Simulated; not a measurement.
# Quasiparticle gap of Si2MoN4 (MoSi2N4-type monolayer), part 2 of 2

Wanted: the fundamental gap of Si2MoN4 (MoSi2N4-type monolayer) with a many-body correction, and what it costs.

HSE06, then G0W0 on it, plane waves, PAW. Known limits of the many-body steps: not at the basis limit; coarse mesh for a sheet; no spin-orbit coupling.

So far. Step 2 (The starting point: HSE06): The gap is indirect, with the least direct gap 0.30 eV higher.

In doubt: masses and optical values from hybrid runs of this build are listed as unsure, which bears on the screening that GW takes from such a start.

## Step 3: G0W0 on the 9×9×1 mesh

G0W0 replaces the xc potential by the self-energy, built once from these orbitals. Only a window of levels is corrected, while the sums run over the empty bands that the input names.

This step: G0W0 on HSE06, plane waves, PAW.

Input file input.yaml:

```yaml
crystal:
  lattice:
    - [2.8898995582, 0.0, 0.0]
    - [-1.4449497791, 2.5027264318, 0.0]
    - [0.0, 0.0, 37.1]
  atoms:
    - { symbol: Mo, position: [0.0, 0.0, 0.5] }
    - { symbol: "N", position: [0.3333333333, 0.6666666667, 0.5332982287] }
    - { symbol: "N", position: [0.3333333333, 0.6666666667, 0.4667017713] }
    - { symbol: Si, position: [0.3333333333, 0.6666666667, 0.5802011075] }
    - { symbol: Si, position: [0.3333333333, 0.6666666667, 0.4197988925] }
    - { symbol: "N", position: [0.6666666667, 0.3333333333, 0.5939103712] }
    - { symbol: "N", position: [0.6666666667, 0.3333333333, 0.4060896288] }
  periodic: [true, true, false]
kpoints:
  mp_grid: { grid: [9, 9, 1] }
hamiltonian:
  xc: hse06
scf:
  occupations: { method: fixed }
gw:
  n_empty_bands: 326
  ecut_chi: 66.0
  qp_bands: [v2, c2]
  qp_kpoints: band_edges
  screening: { model: contour_deformation }
```

Launch:

```console
dft run input.yaml --threads 3 --pin off --max-ram 92160MiB --backend cuda --events-out ev --progress --plain --runs-dir out --devices 1 --max-vram 13GiB
```

Numbers of over 12 decimals in the logs are rounded to 6 here.

What it wrote:

```text
GPUs: using 1 of 1 available (devices: 1).
[...]
GPU FFT provider: cuFFT
GPU libraries: cuBLAS 13.8.2, cuFFT 12.4.0, cuSOLVER 12.3.4
Crystal: 7 atoms, lattice volume = 268.330 Å³
Basis set: ecut = 420 eV, 5259 PW (Γ)
Bands: 28, of which v1, the nominal top of the filled ones, is band 21 counted from 1 (20 counted from 0)
Symmetry: 12 space group operations
[...]
k-points: 12 of 81 (time reversal used)
[...]
GPU buffer pool allocated for 100000 grid points (all kernels)
[...]
SCF iter   1: F=—  HF=-7770.052558 eV  |F-HF|=—  |Δ(HF+E_count)|=         —  Δρ=3.26e-3  dr2=3.92e-2  ethr=1.77e-3  ⟨swp⟩=12.4  Hψ=1877  notcnv=0
[...]
SCF iter   5: F=-7770.057862 eV  HF=-7770.057821 eV  |F-HF|=4.11e-5  |Δ(HF+E_count)|=   1.92e-4  Δρ=1.73e-4  dr2=3.96e-5  ethr=9.75e-8  ⟨swp⟩=5.8  Hψ=1996  notcnv=0  defer=3
SCF 1 stopped early in 5 iterations: F = -7770.057862 eV  dr2 = 3.96e-5
[...]
GPU FFT provider: cuFFT
GPU libraries: cuBLAS 13.8.2, cuFFT 12.4.0, cuSOLVER 12.3.4
[...]
GPU buffer pool allocated for 100000 grid points (all kernels)
[...]
Frozen-core exchange: fock
SCF iter   1: F=—  HF=-7772.919301 eV  |F-HF|=—  |Δ(HF+E_count)|=         —  Δρ=6.06e-3  dr2=1.49e-1  ethr=9.44e-7  ⟨swp⟩=13.1  Hψ=2146  notcnv=0
[...]
SCF iter   7: F=-7772.896536 eV  HF=-7772.896539 eV  |F-HF|=3.57e-6  |Δ(HF+E_count)|=   1.35e-5  Δρ=5.99e-5  dr2=8.20e-6  ethr=1.34e-7  ⟨swp⟩=3.0  Hψ=784  notcnv=0
SCF 2 stopped early in 7 iterations: F = -7772.896536 eV  dr2 = 8.20e-6
hybrid outer 1: dexx = +1.759e-2 eV, tail = 4.36e-5 eV
GPU FFT provider: cuFFT
GPU libraries: cuBLAS 13.8.2, cuFFT 12.4.0, cuSOLVER 12.3.4
GPU buffer pool allocated for 100000 grid points (all kernels)
[...]
Frozen-core exchange: fock
SCF iter   1: F=—  HF=-7772.896467 eV  |F-HF|=—  |Δ(HF+E_count)|=         —  Δρ=4.21e-5  dr2=3.48e-6  ethr=5.19e-7  ⟨swp⟩=4.0  Hψ=815  notcnv=0
[...]
SCF iter   3: F=-7772.896467 eV  HF=-7772.896467 eV  |F-HF|=4.46e-8  |Δ(HF+E_count)|=   5.32e-7  Δρ=9.54e-6  dr2=9.56e-8  ethr=5.90e-10  ⟨swp⟩=5.9  Hψ=1047  notcnv=0  defer=8
SCF 3 converged in 3 iterations: F = -7772.896467 eV  dr2 = 9.56e-8
[...]
NSCF: frozen V_eff on 12 k-points
Exchange-term sweep: 0 of 12 (spin, k) points
Exchange-term sweep: 1 of 12 (spin, k) points
Exchange-term sweep: 2 of 12 (spin, k) points
Exchange-term sweep: 3 of 12 (spin, k) points
Exchange-term sweep: 4 of 12 (spin, k) points
Exchange-term sweep: 5 of 12 (spin, k) points
Exchange-term sweep: 6 of 12 (spin, k) points
Exchange-term sweep: 7 of 12 (spin, k) points
Exchange-term sweep: 8 of 12 (spin, k) points
Exchange-term sweep: 9 of 12 (spin, k) points
Exchange-term sweep: 10 of 12 (spin, k) points
Exchange-term sweep: 11 of 12 (spin, k) points
Exchange-term sweep: 12 of 12 (spin, k) points
G₀W₀ screening: q 1/12
[... further progress lines ...]
[...]
Free energy (F): -7772.896467 eV
Frozen-core exchange: fock
[...]
Internal energy: -7772.896467 eV  (E = F + TS)
E sigma→0 (E₀):  -7772.896467 eV
Fermi energy:    -5.900450 eV
[...]
--- Band table (eV; the first three rows and the last of 12) ---
  k-point 0: bands = [... 17 lower, -8.8149, -8.8149, -8.6414, -5.9005, -2.1666, -2.1666, -1.7210, -1.7210]
  k-point 1: bands = [... 17 lower, -9.1359, -9.0732, -8.4234, -6.2022, -2.3496, -2.2211, -1.8002, -1.3621]
  k-point 2: bands = [... 17 lower, -9.6081, -9.5288, -8.5697, -6.9934, -2.2960, -2.2897, -1.4953, -0.5958]
  k-point 11: bands = [... 17 lower, -9.3533, -9.0114, -8.5724, -6.1970, -3.6141, -0.7213, 0.3074, 0.4443]
  the weakly bound empty levels are not read free of the cell's end (exact_exchange)
  guard bands above this table: 3 of the run's 28 bands. The solve was not asked for them (output.publish_guard_bands: true or output.eigenvalues: true publishes all)
--- G₀W₀: contour deformation, 6 samples at zero and on the imaginary axis and 3 off it, 81 q-points, 326 empty bands' worth ---
  eigenvalues of the whole cell's RPA ε∞ on this k-mesh (on a slab, of 1 + 4πα/V) = 1.1968, 2.6776, 2.6776; static W/v taken at q = 0 is 0.548084
  bands read: the sum over 347 bands ends inside a degenerate multiplet in 1 slot, whose members it reads at an even weight; the widest, k=0: bands 347 to 348 (counted from 1) at 1/2 each
  gw.qp_kpoints: band_edges: 8 of 12 stored k-points solved, in 1 pass; an edge of the gap read off the rows below is read off those points alone
    valence top: of the k-points left out ik 8 came nearest to being solved in a further pass, in band 21 (counted from 1, as in the quasiparticle table): it holds the edge there only if its correction is more favourable than any solved in that band by at least 0.964 eV; those differ by 0.104 eV
    conduction bottom: of the k-points left out ik 9 came nearest to being solved in a further pass, in band 22 (counted from 1, as in the quasiparticle table): it holds the edge there only if its correction is more favourable than any solved in that band by at least 0.921 eV; those differ by 0.262 eV
    ik  band        ε_KS         Σx   Σc(E_QP)       V_xc       Z   E_QP_lin       E_QP  E_QP is
     0    20     -8.6414   -21.4054     3.2961   -18.3287  0.7877    -8.4227    -8.4220  root
     0    21     -5.9005   -21.1901     1.2963   -20.2780  0.7855    -5.5177    -5.5162  root
     0    22     -2.1666   -14.9965    -3.7093   -19.5727  0.7776    -1.2875    -1.2998  root
     0    23     -2.1666   -14.9965    -3.7093   -19.5727  0.7776    -1.2875    -1.2998  root
     1    20     -8.4234   -21.8040     3.2422   -18.9032  0.7860    -8.0836    -8.0821  root
     1    21     -6.2022   -21.1826     1.4305   -20.1403  0.7831    -5.8156    -5.8140  root
     1    22     -2.3496   -14.3169    -3.6652   -18.8112  0.7860    -1.5100    -1.5205  root
     1    23     -2.2211   -15.1034    -3.7381   -19.7042  0.7780    -1.3463    -1.3584  root
     2    20     -8.5697   -21.5739     3.2704   -18.5785  0.7852    -8.2957    -8.2947  root
     2    21     -6.9934   -20.7278     1.5616   -19.5322  0.7775    -6.6291    -6.6275  root
     2    22     -2.2960   -15.4096    -3.8768   -20.1343  0.7780    -1.4366    -1.4482  root
     2    23     -2.2897   -14.6344    -3.6963   -19.1601  0.7846    -1.4493    -1.4603  root
     3    20     -8.4947   -21.4364     3.2572   -18.3609  0.7868    -8.3133    -8.3129  root
     3    21     -7.3169   -20.3300     1.6105   -19.0371  0.7786    -7.0007    -6.9994  root
     3    22     -2.1810   -16.0392    -4.1866   -21.0527  0.7746    -1.3425    -1.3540  root
     3    23     -2.1375   -14.5504    -3.8818   -19.2515  0.7826    -1.3070    -1.3183  root
     4    20     -8.2887   -21.8501     3.0692   -19.2856  0.7767    -7.7874    -7.7840  root
     4    21     -7.0982   -20.1410     1.5444   -18.8807  0.7852    -6.8150    -6.8141  root
     4    22     -2.3902    -8.4563    -3.9703   -13.0972  0.8224    -1.7140    -1.7196  root
     4    23     -2.0270   -11.8630    -4.0261   -16.6594  0.7966    -1.2472    -1.2567  root
     5    20     -8.4208   -21.9304     3.2431   -19.0640  0.7845    -8.0460    -8.0441  root
     5    21     -6.7687   -20.9531     1.5528   -19.7797  0.7789    -6.3909    -6.3892  root
     5    22     -2.4018   -14.6885    -3.6948   -19.2118  0.7848    -1.5628    -1.5733  root
     5    23     -2.1973   -15.2161    -3.8094   -19.8756  0.7783    -1.3352    -1.3472  root
    10    20     -8.6560   -21.4977     3.3157   -18.3105  0.7850    -8.5277    -8.5274  root
    10    21     -6.6498   -20.7072     1.2054   -19.8781  0.7845    -6.2749    -6.2734  root
    10    22     -2.9914   -17.1511    -3.3487   -21.4096  0.7782    -2.0696    -2.0817  root
    10    23     -0.9341   -16.0463    -4.7702   -21.5628  0.7578    -0.1749    -0.1877  root
    11    20     -8.5724   -21.1018     3.0418   -18.1044  0.7880    -8.5281    -8.5281  root
    11    21     -6.1970   -20.5701     0.8410   -20.1081  0.7882    -5.8192    -5.8179  root
    11    22     -3.6141   -17.2882    -2.9286   -21.1492  0.7832    -2.6712    -2.6818  root
    11    23     -0.7213   -15.8316    -4.8305   -21.3854  0.7567     0.0155     0.0019  root
```

Wall time 1.9 min (1 × NVIDIA H100 80GB HBM3 (shared by 6 runs) with 3 threads of AMD EPYC 7R13 (Zen 3), shared host); peak memory 2.5 GiB.

This step gave:

| Property | Result |
| --- | --- |
| bands summed | 347 |
| plane waves in the screening matrix | 283 |
| q-points in the mesh | 81 |
| G0W0 gap on the mesh | 2.834 eV |
| k of the valence top | 0, 0, 0 |
| k of the conduction bottom | 0.3333, 0.3333, 0 |
| starting gap on the mesh | 2.286 eV |
| Z at the valence top | 0.7855 |
| Z at the conduction bottom | 0.7832 |
| least direct G0W0 gap on the computed points | 3.136 eV |

The gap on the mesh goes from 2.29 eV to 2.83 eV, a correction of +0.55 eV. Between the two edge states, bare exchange in place of the xc potential would open the gap by 4.77 eV, and correlation takes back 4.22 eV.

Limits: finite bands, cutoff and mesh; coarse mesh for a sheet; no spin-orbit coupling. v1 is the top filled band, c1 the lowest empty one. Levels before and after the correction, in eV, zero at the valence-band top of each column:

```
       conduction bottom  valence top
HSE06               2.29         0.00
 G0W0               2.83         0.00
```

```
                    level  occupation  energy (eV)
HSE06                Γ v2           2       -2.741
HSE06                Γ v1           2        0.000
HSE06             Γ c1-c2           0        3.734
HSE06  (0.333 0.333 0) v2           2       -2.672
HSE06  (0.333 0.333 0) v1           2       -0.297
HSE06  (0.333 0.333 0) c1           0        2.286
HSE06  (0.333 0.333 0) c2           0        5.179
 G0W0                Γ v2           2       -2.906
 G0W0                Γ v1           2        0.000
 G0W0             Γ c1-c2           0        4.216
 G0W0  (0.333 0.333 0) v2           2       -3.012
 G0W0  (0.333 0.333 0) v1           2       -0.302
 G0W0  (0.333 0.333 0) c1           0        2.834
 G0W0  (0.333 0.333 0) c2           0        5.518
```

The parts of the quasiparticle energy at the two band edges (eV; QP = start + Σx + Σc − Vxc):

```
 run               edge  start      Σx     Σc     Vxc     Z     QP
G0W0        valence top  -5.90  -21.19   1.30  -20.28  0.79  -5.52
G0W0  conduction bottom  -3.61  -17.29  -2.93  -21.15  0.78  -2.68
```

For a hybrid start, Vxc holds its share of exact exchange.

## Step 4: Outcome

```json
{
 "HSE06 gap": "2.29 eV, indirect",
 "G0W0 gap on the mesh": "2.83 eV, from k = Γ to k = (0.333, 0.333, 0.000)",
 "GW settings": "9×9×1 mesh, 326 empty bands, screening to 66 eV",
 "known limits": "not at the basis limit; coarse mesh for a sheet; no spin-orbit coupling"
}
```

**Reading.** G0W0 changes the gap by +0.55 eV, from 2.29 eV to 2.83 eV on the mesh: the valence edge shifts by +0.38 eV and the conduction edge by +0.93 eV on the run's own scale; in a sheet such absolute shifts are far from their band limit. Z is 0.79 and 0.78 at the edges, as usual for well-defined quasiparticles. The GW step took 1.9 min, about 3.3 times the 35 s of the HSE06 step. Bands and cutoff are finite, so the gap is not at the basis limit. The miss can reach some tenths of an eV and take either sign; the mesh is an error of its own. The mesh in the plane is coarse for a sheet; gap and any exciton binding can still move on denser ones. The many-body steps are scalar-relativistic: spin-orbit coupling is not in them.

[Paths, hosts, dates, memory and timing lines, banners, echoed tables and standing remarks are left out of the program output.]

[Logs are printed without paths, hosts, clocks, repeated set-up lines and the standing remarks that a program may print on its own settings, such as how far it seeks lower states.]

[Runs of the session that timed out or met a known fault of the program may be left out.]

[Cells called generated may have been cut or substituted from an entry of the Crystallography Open Database or the Materials Project.]

[Hosts, paths, dates, database ids (printed as entryN), source tags and the programs' standing remarks are cut or masked in the printed files.]
